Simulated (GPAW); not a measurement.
Two runs on NiS2 (1T monolayer).

The cell holds 3 atoms: 1 Ni and 2 S. Cell: a = 3.354 Å, b = 3.354 Å, c = 13.800 Å, α = 90.0°, β = 90.0°, γ = 120.0°. Vacuum lies along c.

```xyz
3
Lattice="3.3545 0.0000 0.0000 -1.6772 2.9051 0.0000 0.0000 0.0000 13.8000" Properties=species:S:1:pos:R:3
Ni    0.0000    0.0000    6.9000
S     0.0000    1.9367    8.0749
S     1.6772    0.9684    5.7251
```

The structure was relaxed with PBE. The runs that relaxed it are not among those shown.

The first (GPAW, one-shot HSE06 on PBE, PAW, 9×9×1 mesh, static) moved the gap on the mesh from 0.62 eV to 1.05 eV.

What gap does the second give (GPAW, one-shot Hartree-Fock on PBE, PAW, 9×9×1 mesh, static)?

4.77 eV, that is +3.73 eV from the first. Without screening, exchange opens the gap far too much.

Measured cost of this study's runs, whether or not they are used above (GPAW, NiS2, 3 atoms, cutoff 600 eV), all on 4 MPI ranks of Arm Neoverse V1, shared host:

| run | level | k-mesh | wall time |
| --- | --- | --- | --- |
| SCF | PBE | 12×12×1 | 12 s |
| hybrid levels | HSE06 on PBE | 9×9×1 | 5 s |
| hybrid levels | Hartree-Fock on PBE | 9×9×1 | 6 s |

Each time is that of one step. Some steps read the files of earlier runs, which need not all be listed here.

[Paths, hosts, dates, memory and timing lines, banners, echoed tables and standing remarks are left out of the program output.]

[Logs are printed without paths, hosts, clocks, repeated set-up lines and the standing remarks that a program may print on its own settings, such as how far it seeks lower states.]

[Runs of the session that timed out or met a known fault of the program may be left out.]

[Hosts, paths, dates, database ids (printed as entryN), source tags and the programs' standing remarks are cut or masked in the printed files.]
